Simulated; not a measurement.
# GeH/GeH (chair bilayer): band gap by G0W0 on PBEsol, part 2 of 2

Wanted: the gap of GeH/GeH (chair bilayer) with a many-body correction, and the time that it takes.

PBEsol, then G0W0 on it, plane waves, PAW. Known limits of the many-body steps: finite bands, screening cutoff and k mesh; no spin-orbit coupling in G0W0; screening cutoff under 40 eV in some runs.

So far. Step 2 (The PBEsol band structure): Over mesh and path the gap is 1.104 eV, direct, at k = Γ. The program's warnings for this run: xc potential rough in thin density. Step 3 (One-shot GW): Over 4 of 7 irreducible mesh points the G0W0 gap is 2.094 eV, direct, at k = Γ. The PBEsol gap of this run on the mesh is 1.104 eV. The two states that bound the G0W0 gap lie that far apart at the start, so the correction of the gap is 2.094 − 1.104 = +0.990 eV.

## Step 4: Spin-orbit coupling in PBEsol

This run has two-component orbitals with spin-orbit coupling.

This step: DFT, PBEsol with spin-orbit coupling, plane waves, PAW; PAW set soft_1.

File input.yaml:

```yaml
crystal:
  lattice:
    - [3.998435107, 0.0, 0.0]
    - [-1.9992175535, 3.462746378, 0.0]
    - [0.0, 0.0, 40.0]
  atoms:
    - { symbol: Ge, position: [0.3333333333, 0.6666666667, 0.4520411675] }
    - { symbol: Ge, position: [0.6666666667, 0.3333333333, 0.4337475179] }
    - { symbol: H, position: [0.3333333333, 0.6666666667, 0.4906471677] }
    - { symbol: H, position: [0.6666666667, 0.3333333333, 0.3950850362] }
    - { symbol: Ge, position: [0.3333333333, 0.6666666667, 0.5662524821] }
    - { symbol: Ge, position: [0.6666666667, 0.3333333333, 0.5479588325] }
    - { symbol: H, position: [0.3333333333, 0.6666666667, 0.6049149638] }
    - { symbol: H, position: [0.6666666667, 0.3333333333, 0.5093528323] }
  periodic: [true, true, false]
kpoints:
  mp_grid: { grid: [6, 6, 1] }
  band_path:
    path: [[0.0, 0.0, 0.0], [0.5, 0.0, 0.0], [0.3333333333, 0.3333333333, 0.0]]
    npoints: 1
hamiltonian:
  xc: pbesol
  pseudopotentials: { kind: paw_fr, paw: { folder: soft_1 }, xc_functional: pbe }
scf:
  occupations: { method: fermi_dirac, width: 0.02 }
  n_extra_bands: 12
magnetization:
  noncollinear: true
  spin_orbit: true
output:
  eigenvalues: true
```

Started as:

```sh
> dft run input.yaml --threads 4 --pin off --max-ram 17510MiB --backend cpu --events-out ev --progress --plain --runs-dir out
```

Numbers of over 12 decimals in the logs are rounded to 6 here.

Output:

```text
[...]
non-collinear run that drives no moment, with spin-orbit: no starting moment large enough to seed its density (crystal.atoms[].spin), no starting occupations that ask for one, no magnetisation constraint and no magnetic field, so the semilocal B_xc is pinned to zero
Crystal: 8 atoms, lattice volume = 553.823 Å³
Basis set: ecut = 420 eV, 10909 PW (Γ)
Bands: 72, of which v1, the nominal top of the filled ones, is band 60 counted from 1 (59 counted from 0)
Symmetry: 12 space group operations + 12 with time reversal
[...]
k-points: 7 of 36
Projection manifold: j_resolved (fully-relativistic pseudo-atomic orbitals)
[...]
SCF iter   1: F=—  HF=-17076.877510 eV  |F-HF|=—  |Δ(HF+E_count)|=         —  Δρ=2.63e-2  dr2=3.19e0  dr2_m=0.00e0 (ungated)  ethr=3.10e-3  |M|=0.00e0 ∫|m|=0.00e0 μB  |m|>n=0.0e0 m-floor=0.0e0 τ_xc=0.0e0  β_m=0.30  ⟨swp⟩=10.1  Hψ=1435  notcnv=0
[...]
spin=Noncollinear: Resta preconditioning applied to the charge; magnetization (m_x, m_y, m_z) channels mix plain (no charge-response kernel on spin).
SCF iter   2: F=—  HF=-17076.351498 eV  |F-HF|=—  |Δ(HF+E_count)|=   5.26e-1  Δρ=1.76e-2  dr2=1.46e0  dr2_m=0.00e0 (ungated)  ethr=3.10e-3  |M|=0.00e0 ∫|m|=0.00e0 μB  |m|>n=0.0e0 m-floor=0.0e0 τ_xc=0.0e0  β_m=0.61  ⟨swp⟩=1.9  Hψ=307  notcnv=0  defer=40
[...]
SCF iter   9: F=-17075.957750 eV  HF=-17075.957749 eV  |F-HF|=2.66e-8  |Δ(HF+E_count)|=   9.96e-8  Δρ=1.27e-6  dr2=9.65e-9  dr2_m=0.00e0 (ungated)  ethr=1.67e-10  |M|=0.00e0 ∫|m|=0.00e0 μB  |m|>n=0.0e0 m-floor=0.0e0 τ_xc=0.0e0  ⟨swp⟩=19.3  Hψ=1380  notcnv=0
SCF 1 converged in 9 iterations: F = -17075.957750 eV  dr2 = 9.65e-9
[...]
SCF converged after 9 iterations
Magnetization: |M| = 0.0000 μB,  M = (+0.0000, +0.0000, +0.0000) μB
Absolute magnetization: 0.0000 μB (∫|m|)
  site 0: m = (+0.0000, +0.0000, +0.0000) μB, |m| = 0.0000 μB  (R = 0.64 Å)
  site 1: m = (+0.0000, +0.0000, +0.0000) μB, |m| = 0.0000 μB  (R = 0.64 Å)
  site 2: m = (+0.0000, +0.0000, +0.0000) μB, |m| = 0.0000 μB  (R = 0.64 Å)
  site 3: m = (+0.0000, +0.0000, +0.0000) μB, |m| = 0.0000 μB  (R = 0.64 Å)
  site 4: m = (+0.0000, +0.0000, +0.0000) μB, |m| = 0.0000 μB  (R = 0.64 Å)
  site 5: m = (+0.0000, +0.0000, +0.0000) μB, |m| = 0.0000 μB  (R = 0.64 Å)
  site 6: m = (+0.0000, +0.0000, +0.0000) μB, |m| = 0.0000 μB  (R = 0.64 Å)
  site 7: m = (+0.0000, +0.0000, +0.0000) μB, |m| = 0.0000 μB  (R = 0.64 Å)
Free energy (F): -17075.957750 eV
[...]
Internal energy: -17075.957750 eV  (E = F + TS)
E sigma→0 (E₀):  -17075.957750 eV
Fermi energy:    -4.220636 eV
[...]
--- Band table (eV; the first three rows and the last of 7) ---
  k-point 0: bands = [... 56 lower, -4.8170, -4.8170, -4.7247, -4.7247, -3.7168, -3.7168, -3.4420, -3.4420, ... 8 higher]
  k-point 1: bands = [... 56 lower, -5.4618, -5.4618, -5.3630, -5.3630, -2.4464, -2.4464, -2.2618, -2.2618, ... 8 higher]
  k-point 2: bands = [... 56 lower, -6.2155, -6.2155, -6.1111, -6.1111, -2.9592, -2.9592, -2.6117, -2.6117, ... 8 higher]
  k-point 6: bands = [... 56 lower, -7.5838, -7.5838, -7.5561, -7.5561, -1.3524, -1.3524, -0.9272, -0.9272, ... 8 higher]
  ° read free of the cell's end (the report's vacuum.weakly_bound_levels)
```

Wall time 29 s (4 threads of Arm Neoverse V1, shared host); peak memory 2.4 GiB.

This step gave:

```yaml
gap: 1.008 eV
valence_top_at: Γ
conduction_bottom_at: Γ
least_direct_gap: 1.008 eV
cell_height: 40.00 Å
thickness_between_outer_atoms: 8.393 Å
ionisation_potential_top_face: 4.725 eV
electron_affinity_top_face: 3.717 eV
```

Over mesh and listed points the gap is 1.008 eV, direct, at k = Γ. PBEsol+SOC against PBEsol: 1.008 − 1.104 = −0.096 eV, with the same mesh, set of files (read in its fully relativistic form for the spin-orbit run) and cutoff, and both edges at the same k points. The spin-orbit run sees mesh and listed points alone, so its gap is an upper bound: the coupling can move an edge off these points, and the change over the zone, its sign included where it is small, is not known.

## Step 5: The runs together

Each gap is the least one over the points named; times are wall times on shared hosts, not benchmarks. A G0W0 time includes the run's own self-consistent start. Runs with listed points see these and the mesh alone, so an edge that moves elsewhere is missed. Rows marked * are further runs, not shown as steps, whose inputs differ from the G0W0 step on the same start in the columns given; solver thresholds can differ too. Rows marked ? have an edge level that the program doubts.

```csv
level,mesh,"files, cutoff","bands summed, screening",points,gap (eV),valence top,conduction bottom,least direct gap (eV),time
PBEsol,6×6×1,"soft_1 PAW, 420 eV",-,mesh and path,1.104,Γ,Γ,1.104,7.6 s
PBEsol+SOC,6×6×1,"soft_1 PAW, 420 eV",-,mesh and listed points,1.008,Γ,Γ,1.008,29 s
G0W0@PBEsol*?,6×6×1,"soft_1 PAW, 420 eV","236, 30 eV",4 of 7 irreducible mesh points,1.925,Γ,Γ,1.925,77 s
G0W0@PBEsol,6×6×1,"soft_1 PAW, 420 eV","542, 55 eV",4 of 7 irreducible mesh points,2.094,Γ,Γ,2.094,5.3 min
```

## Step 6: Results

```
PBEsol gap over mesh and path                       : 1.104 eV, direct, at k = Γ
G0W0@PBEsol gap over 4 of 7 irreducible mesh points : 2.094 eV, direct, at k = Γ
PBEsol+SOC gap over mesh and listed points          : 1.008 eV
GW settings                                         : 6×6×1 mesh, 512 empty bands, screening to 55 eV, PAW set soft_1 files
known limits                                        : finite bands, screening cutoff and k mesh; no spin-orbit coupling in G0W0; screening cutoff under 40 eV in some runs
```

**Reading.** Over 4 of 7 irreducible mesh points the G0W0 gap is 2.094 eV, direct, at k = Γ. The PBEsol gap of this run on the mesh is 1.104 eV. The two states that bound the G0W0 gap lie that far apart at the start, so the correction of the gap is 2.094 − 1.104 = +0.990 eV. The valence state moves by −5.075 − (−4.823) = −0.252 eV and the conduction state by −2.981 − (−3.719) = +0.738 eV, on the run's own scale; how far single levels stand from their limit in bands is not shown. Both edges that PBEsol shows over mesh and path lie at k points where levels were corrected. Levels at other points were not corrected, so a lower G0W0 gap elsewhere in the zone is not ruled out. From 236 bands and 30 eV to 542 bands and 55 eV the gap moves by 2.094 − 1.925 = +0.169 eV; bands and screening cutoff rise together, so their parts are not told apart. Two runs can't test a law of convergence, so the limit is not known. PBEsol+SOC against PBEsol: 1.008 − 1.104 = −0.096 eV, with the same mesh, set of files (read in its fully relativistic form for the spin-orbit run) and cutoff, and both edges at the same k points. The spin-orbit run sees mesh and listed points alone, so its gap is an upper bound: the coupling can move an edge off these points, and the change over the zone, its sign included where it is small, is not known. What spin-orbit coupling does to the G0W0 levels was not computed, so no sum with the G0W0 gap is formed. The G0W0 runs are scalar-relativistic. No pair of G0W0 runs that differ in the mesh alone is shown (6×6×1 is a supercell whose nearest images lie 24 Å apart), so the error from the mesh is not known here. G0W0 is shown with one set of atomic data (soft_1 PAW), so the error from the files is not known here. A screening cutoff under 40 eV is crude: G0W0@PBEsol with 236 bands at 30 eV.

[Paths, hosts, dates, memory and timing lines, banners, echoed tables and standing remarks are left out of the program output.]

[Logs are printed without paths, hosts, clocks, repeated set-up lines and the standing remarks that a program may print on its own settings, such as how far it seeks lower states.]

[Runs of the session that timed out or met a known fault of the program may be left out.]

[Cells called generated may have been cut or substituted from an entry of the Crystallography Open Database or the Materials Project.]

[Hosts, paths, dates, database ids (printed as entryN), source tags and the programs' standing remarks are cut or masked in the printed files.]
